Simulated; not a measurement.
# k-point convergence of GW for MoSeO (2H monolayer (Janus))

Wanted: mesh convergence of the gap correction in MoSeO (2H monolayer (Janus)).

Method: G0W0 on LDA, plane waves, PAW; PAW set soft_1.

Report form: the programs' logs are mostly left out.

## Step 1: Set-up

The cell holds 3 atoms: 1 Mo, 1 O and 1 Se. Cell: a = 3.009 Å, b = 3.009 Å, c = 28.900 Å, α = 90.0°, β = 90.0°, γ = 120.0°. Vacuum lies along c.

The structure was relaxed with LDA. The runs that relaxed it are not among those shown. The Coulomb interaction is cut off across the vacuum.

## Step 2: The 3×3×1 mesh

Now the one-shot GW correction: screening in the RPA, then the self-energy of the levels asked for. This step takes PAW set soft_1 files.

Input file input.yaml:

```yaml
crystal:
  lattice:
    - [3.0092173086, 0.0, 0.0]
    - [-1.5046086543, 2.6060586348, 0.0]
    - [0.0, 0.0, 28.9]
  atoms:
    - { symbol: Mo, position: [0.3333333333, 0.6666666667, 0.5115069025] }
    - { symbol: O, position: [0.6666666667, 0.3333333333, 0.5492521945] }
    - { symbol: Se, position: [0.6666666667, 0.3333333333, 0.4507478055] }
  periodic: [true, true, false]
kpoints:
  mp_grid: { grid: [3, 3, 1] }
hamiltonian:
  xc: lda
  pseudopotentials: { kind: paw, paw: { folder: soft_1 }, xc_functional: pbe }
scf:
  occupations: { method: fixed }
gw:
  n_empty_bands: 204
  ecut_chi: 54.0
  qp_bands: [v2, c2]
  qp_kpoints: band_edges
  screening: { model: contour_deformation }
```

Command:

```console
> dft run input.yaml --threads 4 --pin off --max-ram 17510MiB --backend cpu --events-out ev --progress --plain --runs-dir out
```

Elapsed: 14 s, on 4 threads of Arm Neoverse V1, shared host; peak memory 1.1 GiB.

Numbers from this step:

```yaml
bands_summed: 222
plane_waves_in_the_screening_matrix: 197
q_points_in_the_mesh: 9
g0w0_gap_on_the_mesh: 1.598 eV
k_of_the_valence_top: 0, 0, 0
k_of_the_conduction_bottom: 0.3333, 0.3333, 0
starting_gap_on_the_mesh: 0.8884 eV
z_at_the_valence_top: 0.7034
z_at_the_conduction_bottom: 0.6997
least_direct_g0w0_gap_on_the_computed_points: 2.746 eV
```

The gap on the mesh goes from 0.89 eV to 1.60 eV, a correction of +0.71 eV. Between the two edge states, bare exchange in place of the xc potential would open the gap by 6.86 eV, and correlation takes back 6.15 eV.

## Step 3: The 6×6×1 mesh

A second mesh at equal bands and cutoff isolates the sampling error.

Changes to input.yaml since step 2:

```diff
@@ -11,3 +11,3 @@
 kpoints:
-  mp_grid: { grid: [3, 3, 1] }
+  mp_grid: { grid: [6, 6, 1] }
 hamiltonian:
```

Elapsed: 52 s, on 4 threads; peak memory 1.5 GiB.

Numbers from this step:

| Property | Result |
| --- | --- |
| bands summed | 222 |
| plane waves in the screening matrix | 197 |
| q-points in the mesh | 36 |
| G0W0 gap on the mesh | 1.684 eV |
| k of the valence top | 0, 0, 0 |
| k of the conduction bottom | 0.3333, 0.3333, 0 |
| starting gap on the mesh | 0.8797 eV |
| Z at the valence top | 0.7153 |
| Z at the conduction bottom | 0.7166 |
| least direct G0W0 gap on the computed points | 2.879 eV |

Against the run with 3×3×1 mesh, 204 empty bands, screening to 54 eV, PAW set soft_1 files, the gap moves by +0.09 eV.

## Step 4: The 9×9×1 mesh

Changes to input.yaml since step 3:

```diff
@@ -11,3 +11,3 @@
 kpoints:
-  mp_grid: { grid: [6, 6, 1] }
+  mp_grid: { grid: [9, 9, 1] }
 hamiltonian:
```

Wall time 2.8 min (4 threads); peak memory 1.5 GiB.

This step gave:

| Quantity | Value |
| --- | --- |
| bands summed | 222 |
| plane waves in the screening matrix | 197 |
| G0W0 gap on the mesh | 1.683 eV |
| k of the valence top | 0, 0, 0 |
| k of the conduction bottom | 0.3333, 0.3333, 0 |
| starting gap on the mesh | 0.8789 eV |
| least direct G0W0 gap on the computed points | 2.877 eV |

Against the run with 6×6×1 mesh, 204 empty bands, screening to 54 eV, PAW set soft_1 files, the gap moves by −0.001 eV.

## Step 5: The meshes together

Times are wall times on 4 threads of Arm Neoverse V1, shared host, good to a factor of about two.

```
 mesh  points  irreducible  start (eV)  G0W0 (eV)  shift (eV)  mean of 1 + 4πα/V (set by the cell height)     time
3×3×1       9            3       0.888      1.598      +0.710                                        3.02     14 s
6×6×1      36            7       0.880      1.684      +0.804                                        2.98     52 s
9×9×1      81           12       0.879      1.683      +0.804                                        3.00  2.8 min
```

## Step 6: Results

```
3×3×1    : 1.598 eV (shift +0.710)
6×6×1    : 1.684 eV (shift +0.804)
9×9×1    : 1.683 eV (shift +0.804)
settings : LDA start, 204 empty bands, 54 eV
```

What this shows: The shift is +0.71 eV on 3×3×1 and +0.80 eV on 9×9×1; the last step moves it by +0.000 eV. The mean of 1 + 4πα/V (set by the cell height) ranges from 2.98 to 3.02 and ends at 3.00. From 9 to 81 points the time grows 12-fold. Bands and cutoff are modest here, so the values stand off the basis limit. The mesh in the plane is coarse for a sheet; gap and any exciton binding can still move on denser ones. The many-body steps are scalar-relativistic: spin-orbit coupling is not in them.

[Paths, hosts, dates, memory and timing lines, banners, echoed tables and standing remarks are left out of the program output.]

[Logs are printed without paths, hosts, clocks, repeated set-up lines and the standing remarks that a program may print on its own settings, such as how far it seeks lower states.]

[Runs of the session that timed out or met a known fault of the program may be left out.]

[Cells called generated may have been cut or substituted from an entry of the Crystallography Open Database or the Materials Project.]

[Hosts, paths, dates, database ids (printed as entryN), source tags and the programs' standing remarks are cut or masked in the printed files.]
